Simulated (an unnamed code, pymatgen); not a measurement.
# MgGaGeH: how the pattern answers strain component zz

```cif
data_sample
_cell_length_a 3.95908
_cell_length_b 3.95908
_cell_length_c 4.81925
_cell_angle_alpha 90.0000
_cell_angle_beta 90.0000
_cell_angle_gamma 120.0000
_space_group_name_H-M_alt 'P3m1'
_space_group_IT_number 156
loop_
_space_group_symop_operation_xyz
  'x,y,z'
  '-y,x-y,z'
  '-x+y,-x,z'
  '-y,-x,z'
  '-x+y,y,z'
  'x,x-y,z'
loop_
_atom_site_label
_atom_site_type_symbol
_atom_site_fract_x
_atom_site_fract_y
_atom_site_fract_z
_atom_site_occupancy
  Ge1 Ge 0.000000 0.000000 0.39228 1
  Ga1 Ga 0.333333 0.666667 0.57287 1
  Mg1 Mg 0.666667 0.333333 0.04511 1
  H1 H 0.333333 0.666667 0.91844 1
```

A made-up structure: cell and coordinates come from a r2SCAN relaxation of a made-up starting structure.

Calculated pattern (pymatgen): kinematic powder X-ray diffraction, neutral independent atoms without anomalous dispersion, Lorentz-polarisation factor of an unpolarised beam without monochromator, no thermal factor. In this Laue class inequivalent planes fall at the same angle; a line is named by one strong member, which may differ between radiations.

Radiation: Cu Kα1 X-rays, λ = 1.54056 Å; lines of intensity 1 or more. The frame has x along a, y in the ab plane and z along c*. The series: strain component zz, fractional coordinates held.

Lines within 0.002° are merged and each list is scaled to its strongest, cut at its first lines and, in the strained lists, at 1. Unstrained pattern:

```csv
2θ (°),d (Å),I,hkl
18.395,4.8193,52.9,001
25.966,3.4287,16.8,100
32.009,2.7938,100.0,011
37.286,2.4096,6.2,002
45.800,1.9795,45.4,110
45.998,1.9715,40.9,102
49.754,1.8311,23.7,111
53.400,1.7143,2.3,200
56.966,1.6152,18.6,201
60.476,1.5296,8.6,112
63.946,1.4547,17.9,103
```

Strain -0.01: cell a = 3.9591 Å, b = 3.9591 Å, c = 4.7710 Å, α = 90.00°, β = 90.00°, γ = 120.00°; space group P3m1.

| 2θ (°) | I | hkl |
| --- | --- | --- |
| 18.582 | 52.2 | 001 |
| 25.966 | 17.0 | 100 |
| 32.121 | 100.0 | 011 |
| 37.676 | 6.1 | 002 |
| 45.800 | 45.9 | 110 |
| 46.328 | 40.5 | 102 |
| 49.831 | 23.9 | 111 |
| 53.400 | 2.3 | 200 |
| 57.037 | 18.7 | 201 |
| 60.748 | 8.6 | 112 |
| 64.540 | 17.6 | 103 |

Strain -0.03: cell a = 3.9591 Å, b = 3.9591 Å, c = 4.6747 Å, α = 90.00°, β = 90.00°, γ = 120.00°; space group P3m1.

| 2θ (°) | I | hkl |
| --- | --- | --- |
| 18.969 | 50.7 | 001 |
| 25.966 | 17.3 | 100 |
| 32.354 | 100.0 | 011 |
| 38.484 | 5.8 | 002 |
| 45.800 | 46.8 | 110 |
| 47.012 | 39.5 | 102 |
| 49.994 | 24.1 | 111 |
| 53.400 | 2.3 | 200 |
| 57.185 | 18.9 | 201 |
| 61.317 | 8.5 | 112 |

At strain -0.03, 011 at 32.009° moves to 32.354°; 001 at 18.395° moves to 18.969°; 110 at 45.800° hardly moves; 102 at 45.998° moves to 47.012°. The space group is kept, so lines move without splitting. A line shifts by Δ(2θ) = −2 tan θ Δd/d, more at high angle for equal Δd/d.

Wall times in the study that this comes from, which may hold more runs than are used here (MgGaGeH), all on 4 threads of Arm Neoverse V2, shared host:

| program | run | level | atoms | k-mesh | cutoff | runs | wall time |
| --- | --- | --- | --- | --- | --- | --- | --- |
| pymatgen | X-ray powder pattern | – | – | – | – | 2 | 1.2 s each |
| unnamed code | cell relaxation | r2SCAN | 4 | 8×8×6 | 500 eV | 1 | 31 s |

[Logs are printed without paths, hosts, clocks, repeated set-up lines and the standing remarks that a program may print on its own settings, such as how far it seeks lower states.]

[A formula made up here can match a known compound.]
